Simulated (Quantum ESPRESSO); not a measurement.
# Band extrema and thermoelectric coefficients of Na3SeI (invented, antiperovskite type), part 5 of 6

Wanted: the gap, valleys, effective masses and constant-relaxation-time transport of Na3SeI (invented, antiperovskite type).

Quantum ESPRESSO 7.5; DFT LDA, scalar-relativistic, plane waves, GBRV ultrasoft pseudopotentials.

So far, gap on the ground-state mesh (eV): step 2 (a first look on a coarse mesh) 1.74; step 3 (relaxing cell and atoms, occupations fixed, SCF threshold …) 2.21. The relaxed cell has a = 5.335 Å (conventional setting).

### 7. Search between mesh points

An extremum need not lie on a mesh point. Small steps around each candidate give slope and curvature, and a Newton step moves towards the true extremum.

The input, bands.in:

```
&control
  verbosity = 'high'
   calculation = 'bands'
   prefix = 'x'
   outdir = './tmp'
   pseudo_dir = './pseudo'
/
&system
  nbnd = 31
   ibrav = 0
   nat = 5
   ntyp = 3
   ecutwfc = 45.0
   ecutrho = 270.0
   occupations = 'fixed'
/
&electrons
  diago_full_acc = .true.
  diago_thr_init = 1.0d-9
   conv_thr = 1.0d-12
   mixing_beta = 0.7
   electron_maxstep = 100
/
ATOMIC_SPECIES
 I     126.9045  I.upf
 Se     78.9710  Se.upf
 Na     22.9898  Na.upf
CELL_PARAMETERS angstrom
     5.335079231    0.000000000    0.000000000
     0.000000000    5.335079231    0.000000000
     0.000000000    0.000000000    5.335079231
ATOMIC_POSITIONS crystal
 I      0.000000000   0.000000000   0.000000000
 Se     0.500000000   0.500000000   0.500000000
 Na     0.500000000   0.500000000   0.000000000
 Na     0.500000000   0.000000000   0.500000000
 Na     0.000000000   0.500000000   0.500000000
K_POINTS crystal
 19
   0.200000000  0.200000000 -0.500000000 1
   0.250000000  0.200000000 -0.500000000 1
   0.200000000  0.250000000 -0.500000000 1
   0.200000000  0.200000000 -0.450000000 1
   0.235355339  0.235355339 -0.500000000 1
   0.235355339  0.164644661 -0.500000000 1
   0.235355339  0.200000000 -0.464644661 1
   0.235355339  0.200000000 -0.535355339 1
   0.200000000  0.235355339 -0.464644661 1
   0.200000000  0.235355339 -0.535355339 1
   0.150000000  0.200000000 -0.500000000 1
   0.200000000  0.150000000 -0.500000000 1
   0.200000000  0.200000000 -0.550000000 1
   0.164644661  0.164644661 -0.500000000 1
   0.164644661  0.235355339 -0.500000000 1
   0.164644661  0.200000000 -0.535355339 1
   0.164644661  0.200000000 -0.464644661 1
   0.200000000  0.164644661 -0.535355339 1
   0.200000000  0.164644661 -0.464644661 1
```

Started as:

```sh
$ OMP_NUM_THREADS=1 mpirun -n 4 pw.x -nk 4 -in bands.in > bands.out
```

The program printed:

```text
[banner, memory and clock lines left out]
Program PWSCF v.7.5

     Atomic positions and unit cell read from directory:
     ./tmp/x.save/

     Message from routine setup:
     using ibrav=0 with symmetry is DISCOURAGED, use correct ibrav instead

     G-vector sticks info

     bravais-lattice index     =            0
     lattice parameter (alat)  =      10.0818  a.u.
     unit-cell volume          =    1024.7531 (a.u.)^3
     number of atoms/cell      =            5
     number of atomic types    =            3
     number of electrons       =        40.00
     number of Kohn-Sham states=           31
     kinetic-energy cutoff     =      45.0000  Ry
     charge density cutoff     =     270.0000  Ry
     Exchange-correlation=  SLA  PZ   NOGX NOGC
                           (   1   1   0   0   0   0   0)

     celldm(1)=  10.081839  celldm(2)=   0.000000  celldm(3)=   0.000000
     celldm(4)=   0.000000  celldm(5)=   0.000000  celldm(6)=   0.000000

     crystal axes: (cart. coord. in units of alat)
               a(1) = (   1.000000   0.000000   0.000000 )
               a(2) = (   0.000000   1.000000   0.000000 )
               a(3) = (   0.000000   0.000000   1.000000 )

     reciprocal axes: (cart. coord. in units 2 pi/alat)
               b(1) = (  1.000000  0.000000  0.000000 )
               b(2) = (  0.000000  1.000000  0.000000 )
               b(3) = (  0.000000  0.000000  1.000000 )

     PseudoPot. # 1 for I  read from file:
     ./pseudo/I.upf
     Pseudo is Ultrasoft + core correction, Zval =  7.0
     Using radial grid of  893 points,  6 beta functions with:
                l(1) =   0
                l(2) =   0
                l(3) =   1
                l(4) =   1
                l(5) =   2
                l(6) =   2
     Q(r) pseudized with  8 coefficients,  rinner =    1.500   1.500   1.500
                                                       1.500   1.500

     PseudoPot. # 2 for Se read from file:
     ./pseudo/Se.upf
     Pseudo is Ultrasoft + core correction, Zval =  6.0
     Using radial grid of  877 points,  6 beta functions with:
                l(1) =   0
                l(2) =   0
                l(3) =   1
                l(4) =   1
                l(5) =   2
                l(6) =   2
     Q(r) pseudized with  8 coefficients,  rinner =    1.300   1.300   1.300
                                                       1.300   1.300

     PseudoPot. # 3 for Na read from file:
     ./pseudo/Na.upf
     Pseudo is Ultrasoft, Zval =  9.0
     Using radial grid of  819 points,  5 beta functions with:
                l(1) =   0
                l(2) =   0
                l(3) =   1
                l(4) =   1
                l(5) =   2
     Q(r) pseudized with  8 coefficients,  rinner =    1.250   1.250   1.250
                                                       1.250   1.250

     atomic species   valence    mass     pseudopotential
     I                 7.00   126.90450     I ( 1.00)
     Se                6.00    78.97100     Se( 1.00)
     Na                9.00    22.98980     Na( 1.00)

     48 Sym. Ops., with inversion, found

   Cartesian axes

     site n.     atom                  positions (alat units)
         1        I      tau(   1) = (   0.0000000   0.0000000   0.0000000  )
         2        Se     tau(   2) = (   0.5000000   0.5000000   0.5000000  )
         3        Na     tau(   3) = (   0.5000000   0.5000000   0.0000000  )
         4        Na     tau(   4) = (   0.5000000   0.0000000   0.5000000  )
         5        Na     tau(   5) = (   0.0000000   0.5000000   0.5000000  )

   Crystallographic axes

     site n.     atom                  positions (cryst. coord.)
         1        I      tau(   1) = (  0.0000000  0.0000000  0.0000000  )
         2        Se     tau(   2) = (  0.5000000  0.5000000  0.5000000  )
         3        Na     tau(   3) = (  0.5000000  0.5000000  0.0000000  )
         4        Na     tau(   4) = (  0.5000000  0.0000000  0.5000000  )
         5        Na     tau(   5) = (  0.0000000  0.5000000  0.5000000  )

     number of k points=    19
                       cart. coord. in units 2pi/alat
        k(    1) = (   0.2000000   0.2000000  -0.5000000), wk =   0.1052632
        k(    2) = (   0.2500000   0.2000000  -0.5000000), wk =   0.1052632
        k(    3) = (   0.2000000   0.2500000  -0.5000000), wk =   0.1052632
        k(    4) = (   0.2000000   0.2000000  -0.4500000), wk =   0.1052632
        k(    5) = (   0.2353553   0.2353553  -0.5000000), wk =   0.1052632
        k(    6) = (   0.2353553   0.1646447  -0.5000000), wk =   0.1052632
        [...]

                       cryst. coord.
        k(    1) = (   0.2000000   0.2000000  -0.5000000), wk =   0.1052632
        k(    2) = (   0.2500000   0.2000000  -0.5000000), wk =   0.1052632
        k(    3) = (   0.2000000   0.2500000  -0.5000000), wk =   0.1052632
        k(    4) = (   0.2000000   0.2000000  -0.4500000), wk =   0.1052632
        k(    5) = (   0.2353553   0.2353553  -0.5000000), wk =   0.1052632
        k(    6) = (   0.2353553   0.1646447  -0.5000000), wk =   0.1052632
        [...]

     Dense  grid:    76813 G-vectors     FFT dimensions: (  54,  54,  54)

     Smooth grid:    41851 G-vectors     FFT dimensions: (  45,  45,  45)

     Dynamical RAM for                 wfc:       2.47 MB

     Dynamical RAM for     wfc (w. buffer):       2.47 MB

     Dynamical RAM for           str. fact:       3.52 MB

     Dynamical RAM for           local pot:       0.00 MB

     Dynamical RAM for          nlocal pot:       5.98 MB

     Dynamical RAM for                qrad:       3.96 MB

     Dynamical RAM for          rho,v,vnew:       7.12 MB

     Dynamical RAM for           G-vectors:       4.71 MB

     Dynamical RAM for          h,s,v(r/c):       0.18 MB

     Dynamical RAM for          <psi|beta>:       0.04 MB

     Dynamical RAM for                 psi:       4.94 MB

     Dynamical RAM for                hpsi:       4.94 MB

     Dynamical RAM for                spsi:       4.94 MB

     Dynamical RAM for      wfcinit/wfcrot:       4.96 MB

     Dynamical RAM for           addusdens:      56.26 MB

     Check: negative core charge=   -0.000002

     The potential is recalculated from file :
     ./tmp/x.save/charge-density

     Starting wfcs are   23 randomized atomic wfcs +    8 random wfcs

     Band Structure Calculation
     Davidson diagonalization with overlap

     Computing kpt #:     1  of     5 on this pool

     Computing kpt #:     2  of     5 on this pool

     Computing kpt #:     3  of     5 on this pool

     Computing kpt #:     4  of     5 on this pool

     Computing kpt #:     5  of     5 on this pool

     ethr =  1.00E-09,  avg # of iterations = 60.7

     End of band structure calculation

          k = 0.2000 0.2000-0.5000 (  5220 PWs)   bands (ev):

   -48.5094 -48.5089 -48.5085 -21.0401 -21.0387 -21.0382 -21.0310 -21.0284
   -21.0271 -21.0169 -20.9904 -20.9860  -9.6896  -8.9320  -0.4045  -0.2431
     0.2213   0.8481   1.0456   1.2427   5.9740   6.1410   6.8528   7.3982
     7.7571   7.7664   9.2728   9.6782  10.3157  10.7892  11.6973

          k = 0.2500 0.2000-0.5000 (  5220 PWs)   bands (ev):

   -48.5093 -48.5089 -48.5085 -21.0409 -21.0391 -21.0387 -21.0301 -21.0280
   -21.0264 -21.0196 -20.9897 -20.9849  -9.6860  -8.9216  -0.4201  -0.2927
     0.1986   0.8123   1.0652   1.2304   5.9789   6.1182   6.9583   7.3777
     7.7073   7.7602   9.4845   9.8942  10.4787  10.8597  11.8474

          k = 0.2000 0.2500-0.5000 (  5220 PWs)   bands (ev):

   -48.5093 -48.5089 -48.5085 -21.0409 -21.0391 -21.0387 -21.0301 -21.0280
   -21.0264 -21.0196 -20.9897 -20.9849  -9.6860  -8.9216  -0.4201  -0.2927
     0.1986   0.8123   1.0652   1.2304   5.9789   6.1182   6.9583   7.3777
     7.7073   7.7602   9.4845   9.8942  10.4787  10.8597  11.8474

          k = 0.2000 0.2000-0.4500 (  5214 PWs)   bands (ev):

   -48.5094 -48.5089 -48.5085 -21.0402 -21.0387 -21.0381 -21.0311 -21.0285
   -21.0272 -21.0166 -20.9904 -20.9861  -9.6906  -8.9332  -0.3945  -0.2319
     0.2039   0.8684   1.0422   1.2411   5.8974   6.2282   6.8430   7.4000
     7.6677   7.7959   9.2961   9.7144  10.1880  10.9428  11.6241

     [... levels at further points cut ...]
          k = 0.2000 0.1646-0.4646 (  5221 PWs)   bands (ev):

   -48.5094 -48.5089 -48.5084 -21.0399 -21.0381 -21.0377 -21.0317 -21.0291
   -21.0274 -21.0149 -20.9912 -20.9866  -9.6924  -8.9394  -0.3924  -0.2133
     0.2468   0.8942   1.0207   1.2412   5.8921   6.1987   6.8179   7.4139
     7.7398   7.8258   9.1528   9.5103  10.2106  10.8404  11.5134

     XML data file, pseudopotentials, collected wavefunctions
```

It took 12 s on 4 MPI ranks of Arm Neoverse V2, shared host; peak memory 0.12 GiB.

### 8. Locating the extrema

The input, bands.in:

```
&control
  verbosity = 'high'
   calculation = 'bands'
   prefix = 'x'
   outdir = './tmp'
   pseudo_dir = './pseudo'
/
&system
  nbnd = 31
   ibrav = 0
   nat = 5
   ntyp = 3
   ecutwfc = 45.0
   ecutrho = 270.0
   occupations = 'fixed'
/
&electrons
  diago_full_acc = .true.
  diago_thr_init = 1.0d-9
   conv_thr = 1.0d-12
   mixing_beta = 0.7
   electron_maxstep = 100
/
ATOMIC_SPECIES
 I     126.9045  I.upf
 Se     78.9710  Se.upf
 Na     22.9898  Na.upf
CELL_PARAMETERS angstrom
     5.335079231    0.000000000    0.000000000
     0.000000000    5.335079231    0.000000000
     0.000000000    0.000000000    5.335079231
ATOMIC_POSITIONS crystal
 I      0.000000000   0.000000000   0.000000000
 Se     0.500000000   0.500000000   0.500000000
 Na     0.500000000   0.500000000   0.000000000
 Na     0.500000000   0.000000000   0.500000000
 Na     0.000000000   0.500000000   0.500000000
K_POINTS crystal
 19
   0.193687441  0.193687441 -0.500000000 1
   0.210354108  0.193687441 -0.500000000 1
   0.193687441  0.210354108 -0.500000000 1
   0.193687441  0.193687441 -0.483333333 1
   0.205472554  0.205472554 -0.500000000 1
   0.205472554  0.181902328 -0.500000000 1
   0.205472554  0.193687441 -0.488214887 1
   0.205472554  0.193687441 -0.511785113 1
   0.193687441  0.205472554 -0.488214887 1
   0.193687441  0.205472554 -0.511785113 1
   0.177020775  0.193687441 -0.500000000 1
   0.193687441  0.177020775 -0.500000000 1
   0.193687441  0.193687441 -0.516666667 1
   0.181902328  0.181902328 -0.500000000 1
   0.181902328  0.205472554 -0.500000000 1
   0.181902328  0.193687441 -0.511785113 1
   0.181902328  0.193687441 -0.488214887 1
   0.193687441  0.181902328 -0.511785113 1
   0.193687441  0.181902328 -0.488214887 1
```

The program printed:

```text
[banner, memory and clock lines left out]
Program PWSCF v.7.5

     Atomic positions and unit cell read from directory:
     ./tmp/x.save/

     Message from routine setup:
     using ibrav=0 with symmetry is DISCOURAGED, use correct ibrav instead

     G-vector sticks info

     bravais-lattice index     =            0
     lattice parameter (alat)  =      10.0818  a.u.
     unit-cell volume          =    1024.7531 (a.u.)^3
     number of atoms/cell      =            5
     number of atomic types    =            3
     number of electrons       =        40.00
[...]
7.7515   7.7649   9.2895   9.6945  10.3306  10.7959  11.7129

          k = 0.1937 0.1937-0.4833 (  5215 PWs)   bands (ev):

[...]
7.7477   7.7941   9.2262   9.6201  10.2720  10.7996  11.6334

     [... levels at further points cut ...]
          k = 0.1937 0.1819-0.4882 (  5217 PWs)   bands (ev):

[...]
-21.0274 -21.0156 -20.9909 -20.9864  -9.6913  -8.9369  -0.3973  -0.2221
     0.2394   0.8720   1.0300   1.2424   5.9542   6.1565   6.8199   7.4051
     7.7688   7.8009   9.1804   9.5596  10.2639  10.7760  11.5895

     XML data file, pseudopotentials, collected wavefunctions
```

Elapsed: 12 s, on 4 MPI ranks; peak memory 0.12 GiB.

(Continued in part 6 of 6.)

[Launcher and loader lines and one remark on files are left out of these logs.]

[Logs are printed without paths, hosts, clocks, repeated set-up lines and the standing remarks that a program may print on its own settings, such as how far it seeks lower states.]

[Hosts, paths, dates, database ids (printed as entryN), source tags and the programs' standing remarks are cut or masked in the printed files.]
